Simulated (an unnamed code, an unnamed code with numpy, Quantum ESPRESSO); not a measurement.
# Ag3SF (invented, antiperovskite type): band edges in two programs, part 4 of 5

Aim: do two plane-wave programs agree on the gap, masses and deformation potentials of Ag3SF (invented, antiperovskite type)?

Quantum ESPRESSO 7.5 and the unnamed code; DFT PBEsol, scalar-relativistic, plane waves, GBRV ultrasoft pseudopotentials (the session's first sound run).

So far, hole density-of-states mass at 300 K (m_e): step 5 (transport from the interpolated bands, Quantum ESPRESSO) 12.1.

### 7. Bands over the whole zone, the unnamed code

This step: DFT PBEsol, scalar-relativistic, plane waves, PAW (unnamed code).

input.yaml reads:

```yaml
crystal:
  lattice:
    - [4.643419268, 0.0, 0.0]
    - [0.0, 4.643419268, 0.0]
    - [0.0, 0.0, 4.643419268]
  atoms:
    - { symbol: F, position: [0.0, 0.0, 0.0] }
    - { symbol: S, position: [0.5, 0.5, 0.5] }
    - { symbol: Ag, position: [0.5, 0.5, 0.0] }
    - { symbol: Ag, position: [0.5, 0.0, 0.5] }
    - { symbol: Ag, position: [0.0, 0.5, 0.5] }
kpoints:
  mp_grid: { grid: [6, 6, 6] }
  band_path:
    path:
      - [[0.0, 0.0, 0.0], [0.0, 0.5, 0.0], [0.5, 0.5, 0.0], [0.0, 0.0, 0.0], [0.5, 0.5, 0.5], [0.0, 0.5, 0.0]]
      - [[0.5, 0.5, 0.5], [0.5, 0.5, 0.0]]
    npoints: 8
hamiltonian:
  xc: pbesol
scf:
  occupations: { method: gaussian, width: 0.01 }
  n_extra_bands: 11
output:
  eigenvalues: true
  boltztrap: { nscf_kmesh: [12, 12, 12] }
checkpoint:
  read: start.run
  write: ck
  compress: false
  write_wavefunctions: false
  write_every: 100000
```

Launch:

```sh
> dft run input.yaml --threads 4 --pin off --max-ram 9216MiB --backend cpu --events-out ev --progress --plain --runs-dir out
```

Numbers of over 12 decimals in the logs are rounded to 6 here.

Log:

```text
Warning: checkpoint.read: basis.xc_grid differs: saved 2, current 1 (points along each axis for each point of the dense box; where the key is left out runs that use forces, runs that use the stress, dielectric runs by a finite field, finite-displacement phonons, runs of phonons.displacement_patterns under a GGA or a meta-GGA, phonons by method: dfpt, dielectric runs by the response, runs on support functions, runs on [...]
[...]
--- Band table (eV; the first three rows and the last of 20) ---
  k-point 0: bands = [... 31 lower, 5.8603, 7.3017, 7.3017, 7.3017, 9.7720, 11.8812, 11.8812, 15.8964, ... 7 higher]
  k-point 1: bands = [... 31 lower, 5.8750, 7.3069, 7.3414, 7.3414, 10.1644, 11.9449, 12.0516, 15.7857, ... 7 higher]
  k-point 2: bands = [... 31 lower, 6.2784, 7.3104, 7.4144, 7.4144, 10.5175, 12.1016, 12.8957, 15.3890, ... 7 higher]
  k-point 19: bands = [... 31 lower, 6.8946, 8.1104, 8.1104, 8.1104, 11.4662, 11.4662, 11.4662, 15.9632, ... 7 higher]
[key lines of the parts left out:]
SCF converged after 3 iterations
Free energy (F): -24250.195711 eV
Fermi energy:    8.955508 eV
```

It took 6.2 s on 4 threads of Arm Neoverse V1, shared host; peak memory 0.46 GiB; 24 s of CPU time.

Numbers from this step:

```
free energy                         : -24250.1957 eV
energy per atom                     : -4850.0391 eV
gap on the ground-state mesh        : 1.633 eV
direct gap on the ground-state mesh : 2.434 eV
```

Electronic bands along the path, in eV, zero at the Fermi level of the run; v1 is the highest filled band, c1 the lowest empty one:

```
    point     v4     v3     v2     v1    c1    c2    c3    c4
        Γ  -3.10  -1.65  -1.65  -1.65  0.82  2.93  2.93  6.94
  halfway  -2.88  -1.65  -1.58  -1.58  1.46  3.06  3.44  6.66
        X  -2.48  -1.65  -1.51  -1.51  1.58  3.25  4.49  6.16
  halfway  -2.05  -1.45  -1.31  -1.08  1.96  3.11  3.90  5.36
        M  -1.69  -1.38  -0.82  -0.82  1.62  1.78  5.64  5.64
  halfway  -2.40  -1.51  -1.46  -1.31  1.98  3.35  3.72  4.80
        Γ  -3.10  -1.65  -1.65  -1.65  0.82  2.93  2.93  6.94
  halfway  -2.10  -1.29  -1.29  -1.19  3.06  3.75  3.75  4.35
        R  -2.06  -0.84  -0.84  -0.84  2.51  2.51  2.51  7.01
  halfway  -1.70  -1.33  -1.05  -1.00  3.26  3.33  3.54  4.03
        X  -2.48  -1.65  -1.51  -1.51  1.58  3.25  4.49  6.16
jump to R  -2.06  -0.84  -0.84  -0.84  2.51  2.51  2.51  7.01
  halfway  -1.73  -1.15  -0.84  -0.84  2.08  3.55  3.67  3.67
        M  -1.69  -1.38  -0.82  -0.82  1.62  1.78  5.64  5.64
```

The path shows an indirect gap of 1.63 eV (valence top at M, conduction bottom at Γ). The least direct gap is 2.44 eV.

### 8. Effective masses, the unnamed code

input.yaml, the sections that differ from step 7:

```yaml
kpoints:
  mp_grid: { grid: [6, 6, 6] }
output:
  eigenvalues: true
  eigenstates:
    kpoints:
      - [0.0, 0.0, 0.0]
      - [0.005912185, 0.0, 0.0]
      - [0.0, 0.005912185, 0.0]
      - [0.0, 0.0, 0.005912185]
      - [0.004180546, 0.004180546, 0.0]
      - [0.004180546, -0.004180546, 0.0]
      - [0.004180546, 0.0, 0.004180546]
      - [0.004180546, 0.0, -0.004180546]
      [... 257 more points cut here ...]
# crystal, hamiltonian, scf, checkpoint: as in step 7
```

Log:

```text
[...]
Crystal: 5 atoms, lattice volume = 100.118 Å³
Basis set: ecut = 420 eV, 1935 PW (Γ)
Bands: 46, of which v1, the nominal top of the filled ones, is band 35 counted from 1 (34 counted from 0)
Symmetry: 48 space group operations
[...]
k-points: 20 of 216
[...]
--- Band table (eV; the first three rows and the last of 20) ---
  k-point 0: bands = [... 31 lower, 5.8603, 7.3017, 7.3017, 7.3017, 9.7720, 11.8812, 11.8812, 15.8964, ... 7 higher]
  k-point 1: bands = [... 31 lower, 5.8750, 7.3069, 7.3414, 7.3414, 10.1644, 11.9449, 12.0516, 15.7857, ... 7 higher]
  k-point 2: bands = [... 31 lower, 6.2784, 7.3104, 7.4144, 7.4144, 10.5175, 12.1016, 12.8957, 15.3890, ... 7 higher]
  k-point 19: bands = [... 31 lower, 6.8946, 8.1104, 8.1104, 8.1104, 11.4662, 11.4662, 11.4662, 15.9632, ... 7 higher]
[key lines of the parts left out:]
SCF converged after 3 iterations
Free energy (F): -24250.195711 eV
Fermi energy:    8.955508 eV
```

Run time: 13 s. Hardware: 4 threads; peak memory 0.76 GiB.

Numbers from this step:

| Quantity | Value |
| --- | --- |
| gap | 1.633 eV |
| least direct gap at the extrema | 2.434 eV |

Principal masses from central differences at 0.008 and 0.03 1/Å; none where several bands meet, where no mass tensor could be fitted or where the gap at the point is too small for a parabola. Band extrema:

```
      band  point    k1    k2    k3  valleys in the zone  degeneracy  E - E_VBM (eV)  direct gap there (eV)  m1 (m_e)  m2 (m_e)  m3 (m_e)  DOS mass of one valley (m_e)  conductivity mass (m_e)  non-parabolicity (1/eV)
conduction      Γ     0     0     0                    1           1           1.633                   2.47     0.395     0.395     0.395                         0.395                    0.395                        -
conduction      X     0     0  -0.5                    3           1           2.397                   3.09     0.508     0.508      22.2                          1.79                    0.753                        -
conduction      M     0  -0.5  -0.5                    3           1           2.434                  2.434     0.207     0.207     0.725                         0.315                    0.272                        -
   valence      M     0  -0.5  -0.5                    3           2               0                  2.434         -         -         -                             -                        -                        -
   valence      R  -0.5  -0.5  -0.5                    1           3         -0.0285                  3.356         -         -         -                             -                        -                        -
```

Cartesian directions of the cell. Directional masses, by row:

```
      band  point  branch from the edge  offset from the edge (eV)  m along 100 (m_e)  m along 010 (m_e)  m along 001 (m_e)  m along 110 (m_e)  m along 101 (m_e)  m along 011 (m_e)  m along 111 (m_e)
conduction      Γ                     1                          0              0.395              0.395              0.395              0.395              0.395              0.395              0.395
conduction      X                     1                          0              0.506              0.506               30.8              0.513              0.993              0.993              0.748
conduction      M                     1                          0              0.725              0.207              0.207              0.322              0.322              0.207              0.272
   valence      M                     1                          0               16.2               1.81               1.81               3.23               3.23               1.79               2.53
   valence      M                     2                          0               16.2              0.418              0.418              0.812              0.812              0.419              0.624
   valence      R                     1                          0                  -                  -                  -                  -                  -                  -                  6
   valence      R                     2                          0                  -                  -                  -               3.27               3.27               3.27               3.42
   valence      R                     3                          0               1.37               1.37               1.37                2.3                2.3                2.3               3.42
```

The refined gap is 1.633 eV, within a few meV of the value on the ground-state mesh.

### 9. Transport from the interpolated bands, the unnamed code

This step: DFT PBEsol, scalar-relativistic, plane waves, PAW (unnamed code with numpy post-processing).

This step gave:

```yaml
hole_density_of_states_mass_at_300_k: 12.3 m_e, all valleys
electron_density_of_states_mass_at_300_k: 0.41 m_e, all valleys; rough where light
gap_used: 1.633 eV
```

Mean of the diagonal. The Seebeck coefficient by n-type doping:

```
n-type doping (cm^-3)  300 K (μV/K)  600 K (μV/K)  900 K (μV/K)
               1.0e17          -574          -664          -713
               1.0e18          -377          -466          -520
               3.0e18          -285          -372          -426
               1.0e19          -188          -271          -324
               3.0e19          -113          -185          -234
               1.0e20         -55.4          -105          -146
               3.0e20         -28.4         -56.4         -86.1
               1.0e21         -17.5           -42         -69.1
```

Mean of the diagonal. Table of Seebeck coefficient by p-type doping:

```
p-type doping (cm^-3)  300 K (μV/K)  600 K (μV/K)  900 K (μV/K)
               1.0e17          1000          1061           944
               1.0e18           802           862           890
               3.0e18           707           768           797
               1.0e19           603           664           694
               3.0e19           509           569           599
               1.0e20           406           466           495
               3.0e20           312           371           400
               1.0e21           211           268           296
```

Settings: bands on 12×12×12 points, 599 star functions (5 a point), sums on 77×77×77; no shift of the gap.

The thermal density-of-states mass of electrons, 0.41 mₑ, agrees with 0.40 mₑ from the curvature and the valley count.

### 10. Deformation potentials, the unnamed code

This step gave:

| Item | Value |
| --- | --- |
| bulk modulus | 64.7 GPa |
| conduction volume potential | -7.488 eV, from the deepest semicore band |
| valence volume potential | -2.519 eV, from the deepest semicore band |
| C11 | 148 GPa |
| C12 | 23.1 GPa |
| C44 | -6.5 GPa |
| effective acoustic potentials | 7.49 eV, electrons, as the scattering model takes them: the volume part, with a shear part where a uniaxial potential or b and d were obtained; below cubic symmetry the r.m.s. over the strain directions that were run, each counted once |
| volume deformation potential of the gap | -4.969 eV, dE_gap/dlnV |
| pressure coefficient of the gap | 76.8 meV/GPa |

Central differences at +-0.005; hydro per unit volume strain; trig: xy = yz = xz; mean over a degenerate set; potential at the nuclei: smooth potential under a Gaussian of 0.2 Å, mean over atoms; neither reference gives absolute potentials. Deformation, by row:

```
strain        band  point  kx (Å⁻¹)  ky (Å⁻¹)  kz (Å⁻¹)  dE/d(strain), from the electrostatic potential at the nuclei (eV)  the same from the deepest semicore band (eV)  lowest branch less the mean (eV)  highest branch less the mean (eV)
 hydro  conduction      Γ         0         0         0                                                             -7.352                                        -7.488                                 -                                  -
 hydro     valence      M         0    -0.677    -0.677                                                             -2.382                                        -2.519                                 0                                  0
    zz  conduction      Γ         0         0         0                                                             -7.349                                        -8.785                                 -                                  -
    zz     valence      M         0    -0.677    -0.677                                                             -2.394                                         -3.83                            -1.423                              1.423
    zz     valence      M    -0.677    -0.677         0                                                             -2.353                                        -3.789                                 0                                  0
  trig  conduction      Γ         0         0         0                                                             -0.002                                         0.002                                 -                                  -
  trig     valence      M         0    -0.677    -0.677                                                             -0.002                                         0.002                            -1.448                              1.448
```

One per cent more volume, by uniform scaling, moves the gap of 1.63 eV by -50 meV.

(Continued in part 5 of 5.)

[Launcher and loader lines and one remark on files are left out of these logs.]

[Logs are printed without paths, hosts, clocks, repeated set-up lines and the standing remarks that a program may print on its own settings, such as how far it seeks lower states.]

[Hosts, paths, dates, database ids (printed as entryN), source tags and the programs' standing remarks are cut or masked in the printed files.]
